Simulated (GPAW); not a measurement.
**Screening of a field by 1T-ZnBr2 monolayer**

Wanted: the out-of-plane polarisability of 1T-ZnBr2 monolayer.

Method: GPAW, PAW setups; layer in a repeated cell with vacuum, relaxation of atoms and in-plane cell, in the first sound run; inputs show where later runs differ, in GPAW 26.7.0.

Most raw output is cut from this account.

## (1) Starting point

The cell holds 3 atoms: 2 Br and 1 Zn. Cell: a = 3.315 Å, b = 3.315 Å, c = 16.827 Å, α = 90.0°, β = 90.0°, γ = 120.0°. Vacuum lies along c.

## (2) Relaxation

Forces are removed first; all later runs use this geometry.

The input, run.py:

```python
import json
import numpy as np
from ase import Atoms
from ase.filters import FrechetCellFilter
from ase.optimize import BFGS
from gpaw import GPAW, PW

slab = Atoms(
    ['Br', 'Zn', 'Br'],
    positions=[
        [1.65730, 0.95684, 7.00000],
        [0.00000, 0.00000, 8.41332],
        [-0.00000, 1.91368, 9.82663]],
    cell=[[3.31459, 0.0, 0.0], [-1.6573, 2.87052, 0.0], [0.0, 0.0, 16.8266]],
    pbc=[True, True, True])

slab.calc = GPAW(mode=PW(600), xc='PBE', kpts={'size': (12, 12, 1), 'gamma': True},
                 occupations={'name': 'fermi-dirac', 'width': 0.05}, nbands='160%',
                 convergence={'density': 1e-05}, maxiter=200,
                 symmetry={'tolerance': 1e-3}, txt='slab.txt')
result = {}
# The in-plane cell is free; stress needs a cell that repeats along all three vectors
path = []
opt = BFGS(FrechetCellFilter(slab, mask=[1, 1, 0, 0, 0, 1]), maxstep=0.2)
opt.attach(lambda: path.append((slab.get_potential_energy(), slab.positions.tolist(), slab.get_forces().tolist())))
result['relaxed'] = bool(opt.run(fmax=0.02, steps=45))
result['path'] = path
result['cell'] = slab.cell.tolist()
print('in-plane lattice', slab.cell.cellpar().round(4)[[0, 1, 5]])
energy = slab.get_potential_energy()
fermi = slab.calc.get_fermi_level()
v = slab.calc.get_electrostatic_potential().mean((0, 1)) - fermi
n = slab.calc.get_pseudo_density().mean((0, 1))
L = slab.cell[2, 2]
z = np.arange(len(v)) * L / len(v)
low, high = slab.positions[:, 2].min(), slab.positions[:, 2].max()
below, above = np.interp([low - 4.8, high + 4.8], z, v)
slopes = [np.interp(x, z, np.gradient(v, z)) for x in (low - 4.8, high + 4.8)]
eps = np.array([[slab.calc.get_eigenvalues(k, s) for k in range(len(slab.calc.get_ibz_k_points()))]
                for s in range(slab.calc.get_number_of_spins())]) - fermi
top, bottom = eps[eps < 0].max(), eps[eps > 0].min()
dipole = slab.get_dipole_moment()[2]
print(f'energy {energy:.4f} eV, Fermi level {fermi:.4f} eV, dipole {dipole:.5f} e A')
print(f'potential 4.8 A off the faces, from the Fermi level: lower {below:.4f} eV, upper {above:.4f} eV')
print(f'slope of the potential there: lower {slopes[0]:.5f}, upper {slopes[1]:.5f} eV/A')
print(f'nearest levels on the mesh: {top:.4f} and {bottom:.4f} eV')
print('magnetic moment', round(slab.get_magnetic_moment(), 3))
result.update(energy=energy, fermi=fermi, dipole=dipole, below=below, above=above, slopes=slopes, edges=[top, bottom],
              z=z.tolist(), v=v.tolist(), n=n.tolist(), positions=slab.positions.tolist(),
              forces=slab.get_forces(apply_constraint=False).tolist(), moments=slab.get_magnetic_moments().tolist())
json.dump(result, open('result.json', 'w'))
```

Started as:

```sh
$ OMP_NUM_THREADS=1 OPENBLAS_NUM_THREADS=1 python run.py
```

Wall time 5.1 min (1 thread of INTEL XEON PLATINUM 8581C at 2.10GHz (Emerald Rapids), shared host); peak memory 0.45 GiB.

This step gave:

* dipole along the normal: 2.44e-4 e·Å
* levels nearest the Fermi level on the mesh: -1.822, 1.679 eV from the Fermi level

The electrostatic potential energy of an electron (without an applied field's), less the Fermi level, planar mean by z:

z (Å), electrostatic potential energy of an electron (without an applied field's), less the Fermi level, planar mean (eV) and a bar from the least value:
```
      0.0        5.3 ##############################
      0.5        5.3 ##############################
      1.0        5.3 ##############################
      1.5        5.3 ##############################
      2.0        5.3 ##############################
      2.5        5.3 ##############################
      3.0        5.3 ##############################
      3.5        5.3 ##############################
      4.0        5.3 ##############################
      4.5        5.2 ##############################
      5.0        5.2 ##############################
      5.5        4.8 #############################
      6.0        2.9 ##########################
      6.5       -4.7 #############
      7.0      -12.1 
      7.5       -4.2 ##############
      8.0       -4.1 ##############
      8.5       -6.8 #########
      9.0       -2.9 ################
      9.5       -7.0 #########
     10.0      -11.6 #
     10.5       -1.1 ###################
     11.0        3.9 ############################
     11.5        5.0 ##############################
     12.0        5.2 ##############################
     12.5        5.3 ##############################
     13.0        5.3 ##############################
     13.5        5.3 ##############################
     14.0        5.3 ##############################
     14.5        5.3 ##############################
     15.0        5.3 ##############################
     15.5        5.3 ##############################
     16.0        5.3 ##############################
     16.5        5.3 ##############################
```

Pseudo valence density, planar mean against z:

z (Å), pseudo valence density, planar mean (e/Å³) and a bar from the least value:
```
     0.00       0.00 
     0.53       0.00 
     0.88       0.00 
     1.40       0.00 
     1.75       0.00 
     2.28       0.00 
     2.63       0.00 
     3.15       0.00 
     3.68       0.00 
     4.03       0.00 
     4.56       0.00 
     4.91       0.00 
     5.43       0.02 #
     5.78       0.07 ##
     6.31       0.25 ########
     6.84       0.31 #########
     7.19       0.35 ###########
     7.71       0.32 ##########
     8.06       0.62 ###################
     8.59       1.00 ##############################
     8.94       0.38 ###########
     9.46       0.36 ###########
     9.82       0.32 ##########
    10.34       0.31 #########
    10.87       0.11 ###
    11.22       0.04 #
    11.74       0.01 
    12.09       0.00 
    12.62       0.00 
    12.97       0.00 
    13.50       0.00 
    14.02       0.00 
    14.37       0.00 
    14.90       0.00 
    15.25       0.00 
    15.77       0.00 
    16.13       0.00 
    16.65       0.00
```

The relaxation lowered the energy of the cell by 1.57 eV (energies extrapolated to zero smearing; the optimiser's log prints free energies). The largest force left on a free atom is 0.0024 eV/Å.

## (3) Plane waves, PBE

The work function is the vacuum plateau of the electrostatic potential less the Fermi level; a dipole layer lets the two faces have plateaus of their own.

This step: GPAW, PAW setups; slab in vacuum (GPAW 26.7.0).

The cell differs from the one that the last finished run ended in (c 16.827 → 16.965 Å).

run.py, as its differences from that of step 2:

```diff
@@ -3,4 +3,2 @@
 from ase import Atoms
-from ase.filters import FrechetCellFilter
-from ase.optimize import BFGS
 from gpaw import GPAW, PW
@@ -10,21 +8,14 @@
     positions=[
-        [1.65730, 0.95684, 7.00000],
-        [0.00000, 0.00000, 8.41332],
-        [-0.00000, 1.91368, 9.82663]],
-    cell=[[3.31459, 0.0, 0.0], [-1.6573, 2.87052, 0.0], [0.0, 0.0, 16.8266]],
-    pbc=[True, True, True])
+        [1.89863, 1.09617, 7.00000],
+        [-0.00000, 0.00000, 8.48265],
+        [0.00000, 2.19234, 9.96528]],
+    cell=[[3.79724, 0.0, 0.0], [-1.89863, 3.28851, 0.0], [0.0, 0.0, 16.9653]],
+    pbc=[True, True, False])
 
-slab.calc = GPAW(mode=PW(600), xc='PBE', kpts={'size': (12, 12, 1), 'gamma': True},
+slab.calc = GPAW(mode=PW(400), xc='PBE', kpts={'size': (12, 12, 1), 'gamma': True},
                  occupations={'name': 'fermi-dirac', 'width': 0.05}, nbands='160%',
                  convergence={'density': 1e-05}, maxiter=200,
+                 poissonsolver={'dipolelayer': 'xy'},
                  symmetry={'tolerance': 1e-3}, txt='slab.txt')
 result = {}
-# The in-plane cell is free; stress needs a cell that repeats along all three vectors
-path = []
-opt = BFGS(FrechetCellFilter(slab, mask=[1, 1, 0, 0, 0, 1]), maxstep=0.2)
-opt.attach(lambda: path.append((slab.get_potential_energy(), slab.positions.tolist(), slab.get_forces().tolist())))
-result['relaxed'] = bool(opt.run(fmax=0.02, steps=45))
-result['path'] = path
-result['cell'] = slab.cell.tolist()
-print('in-plane lattice', slab.cell.cellpar().round(4)[[0, 1, 5]])
 energy = slab.get_potential_energy()
```

It took 19 s on 1 thread; peak memory 0.2 GiB.

This step gave:

| Item | Value |
| --- | --- |
| dipole along the normal | -3.05e-4 e·Å |
| levels nearest the Fermi level on the mesh | -2.104, 1.391 eV from the Fermi level |
| upper work function | 4.984 eV |
| lower work function | 4.982 eV |
| upper ionisation energy | 7.089 eV |

Table of electrostatic potential energy of an electron (without an applied field's), less the Fermi level, planar mean by z:

z (Å), electrostatic potential energy of an electron (without an applied field's), less the Fermi level, planar mean (eV) and a bar from the least value:
```
        0        5.0 ##############################
        1        5.0 ##############################
        2        5.0 ##############################
        3        5.0 ##############################
        4        5.0 ##############################
        5        4.9 ##############################
        6        3.1 ###########################
        7      -12.6 
        8       -3.8 ###############
        9       -3.6 ###############
       10      -12.4 
       11        3.3 ###########################
       12        4.9 ##############################
       13        5.0 ##############################
       14        5.0 ##############################
       15        5.0 ##############################
       16        5.0 ##############################
```

The pseudo valence density, planar mean by z:

z (Å), pseudo valence density, planar mean (e/Å³) and a bar:
```
        3       0.00 
        4       0.00 
        5       0.00 
        6       0.11 #######
        7       0.31 #####################
        8       0.45 ##############################
        9       0.42 ############################
       10       0.31 #####################
       11       0.09 ######
       12       0.00 
       13       0.00 
       14       0.00
```

The layer is gapped, so the Fermi level lies somewhere inside the gap, set by smearing and numerics, and these work functions are no property of the material; the band edges below the vacuum level are. The potential is flat to 3.4e-5 eV/Å where it is read, so the vacuum is wide enough.

## (4) Field on

A uniform field along the normal polarises the slab; the atoms stay fixed, so this is the electronic response alone.

run.py, as its differences from that of step 3:

```diff
@@ -4,2 +4,3 @@
 from gpaw import GPAW, PW
+from gpaw.external import ConstantElectricField
 
@@ -18,2 +19,3 @@
                  poissonsolver={'dipolelayer': 'xy'},
+                 external=ConstantElectricField(-0.2, [0, 0, 1]),
                  symmetry={'tolerance': 1e-3}, txt='slab.txt')
```

Wall time 54 s (1 thread); peak memory 0.34 GiB.

Numbers from this step:

```yaml
dipole_along_the_normal: -0.06305 e·Å
levels_nearest_the_fermi_level_on_the_mesh: -2.011, 1.480 eV from the Fermi level
potential_below_the_slab_the_applied_field_s_own_ramp_left_out: 4.618 eV from the Fermi level
potential_above_the_slab_the_applied_field_s_own_ramp_left_out: 5.531 eV from the Fermi level
```

The electrostatic potential energy of an electron (without an applied field's), less the Fermi level, planar mean by z:

| z (Å) | electrostatic potential energy of an electron (without an applied field's), less the Fermi level, planar mean (eV) |
| --- | --- |
| 0 | 5.07 |
| 1 | 4.62 |
| 2 | 4.62 |
| 3 | 4.62 |
| 4 | 4.61 |
| 5 | 4.54 |
| 6 | 2.76 |
| 7 | -12.8 |
| 8 | -3.82 |
| 9 | -3.40 |
| 10 | -12.0 |
| 11 | 3.77 |
| 12 | 5.45 |
| 13 | 5.53 |
| 14 | 5.53 |
| 15 | 5.53 |
| 16 | 5.53 |

Force by atom:

| atom | x (eV/Å) | y (eV/Å) | z (eV/Å) | size |
| --- | --- | --- | --- | --- |
| Br1 | 0.0000 | 0.0000 | 0.0388 | 0.0388 |
| Zn2 | 0.0000 | 0.0000 | -0.0843 | 0.0843 |
| Br3 | 0.0000 | 0.0000 | 0.0460 | 0.0460 |

The dipole is now -0.0630 e Å, against -3.1e-4 in the run without a field.

## (5) Field on

run.py, as its differences from that of step 4:

```diff
@@ -19,3 +19,3 @@
                  poissonsolver={'dipolelayer': 'xy'},
-                 external=ConstantElectricField(-0.2, [0, 0, 1]),
+                 external=ConstantElectricField(-0.1, [0, 0, 1]),
                  symmetry={'tolerance': 1e-3}, txt='slab.txt')
```

Elapsed: 56 s, on 1 thread; peak memory 0.35 GiB.

This step gave:

| Item | Value |
| --- | --- |
| dipole along the normal | -0.03151 e·Å |
| levels nearest the Fermi level on the mesh | -1.972, 1.522 eV from the Fermi level |
| potential below the slab, the applied field's own ramp left out | 4.887 eV from the Fermi level |
| potential above the slab, the applied field's own ramp left out | 5.343 eV from the Fermi level |

Electrostatic potential energy of an electron (without an applied field's), less the Fermi level, planar mean against z:

z (Å), electrostatic potential energy of an electron (without an applied field's), less the Fermi level, planar mean (eV) and a bar from the least value:
```
        0        5.1 ##############################
        1        4.9 #############################
        2        4.9 #############################
        3        4.9 #############################
        4        4.9 #############################
        5        4.8 #############################
        6        3.0 ##########################
        7      -12.6 
        8       -3.7 ###############
        9       -3.4 ###############
       10      -12.1 #
       11        3.6 ###########################
       12        5.3 ##############################
       13        5.3 ##############################
       14        5.3 ##############################
       15        5.3 ##############################
       16        5.3 ##############################
```

The dipole is now -0.0315 e Å, against -3.1e-4 in the run without a field.

## (6) Field on

run.py, as its differences from that of step 5:

```diff
@@ -19,3 +19,3 @@
                  poissonsolver={'dipolelayer': 'xy'},
-                 external=ConstantElectricField(-0.1, [0, 0, 1]),
+                 external=ConstantElectricField(-0.05, [0, 0, 1]),
                  symmetry={'tolerance': 1e-3}, txt='slab.txt')
```

Run time: 51 s. Hardware: 1 thread; peak memory 0.34 GiB.

Table of electrostatic potential energy of an electron (without an applied field's), less the Fermi level, planar mean by z:

| z (Å) | electrostatic potential energy of an electron (without an applied field's), less the Fermi level, planar mean (eV) |
| --- | --- |
| 0.0 | 5.13 |
| 0.5 | 5.01 |
| 1.0 | 5.01 |
| 1.5 | 5.01 |
| 2.0 | 5.01 |
| 2.5 | 5.01 |
| 3.0 | 5.01 |
| 3.5 | 5.01 |
| 4.0 | 5.01 |
| 4.5 | 5.00 |
| 5.0 | 4.94 |
| 5.5 | 4.63 |
| 6.0 | 3.11 |
| 6.5 | -3.38 |
| 7.0 | -12.5 |
| 7.5 | -5.40 |
| 8.0 | -3.71 |
| 8.5 | -7.13 |
| 9.0 | -3.40 |
| 9.5 | -5.90 |
| 10.0 | -12.2 |
| 10.5 | -2.45 |
| 11.0 | 3.52 |
| 11.5 | 4.89 |
| 12.0 | 5.17 |
| 12.5 | 5.23 |
| 13.0 | 5.24 |
| 13.5 | 5.24 |
| 14.0 | 5.24 |
| 14.5 | 5.24 |
| 15.0 | 5.24 |
| 15.5 | 5.24 |
| 16.0 | 5.24 |
| 16.5 | 5.24 |

## (7) Field on

run.py, as its differences from that of step 6:

```diff
@@ -19,3 +19,3 @@
                  poissonsolver={'dipolelayer': 'xy'},
-                 external=ConstantElectricField(-0.05, [0, 0, 1]),
+                 external=ConstantElectricField(0.05, [0, 0, 1]),
                  symmetry={'tolerance': 1e-3}, txt='slab.txt')
```

Run time: 51 s. Hardware: 1 thread; peak memory 0.34 GiB.

## (8) In a field

run.py, as its differences from that of step 7:

```diff
@@ -19,3 +19,3 @@
                  poissonsolver={'dipolelayer': 'xy'},
-                 external=ConstantElectricField(0.05, [0, 0, 1]),
+                 external=ConstantElectricField(0.1, [0, 0, 1]),
                  symmetry={'tolerance': 1e-3}, txt='slab.txt')
```

Run time: 55 s. Hardware: 1 thread; peak memory 0.34 GiB.

Table of electrostatic potential energy of an electron (without an applied field's), less the Fermi level, planar mean by z:

| z (Å) | electrostatic potential energy of an electron (without an applied field's), less the Fermi level, planar mean (eV) |
| --- | --- |
| 0.0 | 5.11 |
| 0.5 | 5.34 |
| 1.0 | 5.34 |
| 1.5 | 5.34 |
| 2.0 | 5.34 |
| 2.5 | 5.34 |
| 3.0 | 5.34 |
| 3.5 | 5.34 |
| 4.0 | 5.34 |
| 4.5 | 5.32 |
| 5.0 | 5.26 |
| 5.5 | 4.95 |
| 6.0 | 3.40 |
| 6.5 | -3.14 |
| 7.0 | -12.4 |
| 7.5 | -5.29 |
| 8.0 | -3.67 |
| 8.5 | -7.14 |
| 9.0 | -3.48 |
| 9.5 | -6.04 |
| 10.0 | -12.4 |
| 10.5 | -2.72 |
| 11.0 | 3.20 |
| 11.5 | 4.55 |
| 12.0 | 4.82 |
| 12.5 | 4.87 |
| 13.0 | 4.88 |
| 13.5 | 4.89 |
| 14.0 | 4.89 |
| 14.5 | 4.89 |
| 15.0 | 4.89 |
| 15.5 | 4.89 |
| 16.0 | 4.89 |
| 16.5 | 4.89 |

The dipole is now 0.0315 e Å, against -3.1e-4 in the run without a field.

## (9) In a field

run.py, as its differences from that of step 8:

```diff
@@ -19,3 +19,3 @@
                  poissonsolver={'dipolelayer': 'xy'},
-                 external=ConstantElectricField(0.1, [0, 0, 1]),
+                 external=ConstantElectricField(0.2, [0, 0, 1]),
                  symmetry={'tolerance': 1e-3}, txt='slab.txt')
```

The job ended after 50 s (1 thread; peak memory 0.34 GiB).

[end of part 1 of 2]

[Logs are printed without paths, hosts, clocks, repeated set-up lines and the standing remarks that a program may print on its own settings, such as how far it seeks lower states.]

[Hosts, paths, dates, database ids (printed as entryN), source tags and the programs' standing remarks are cut or masked in the printed files.]
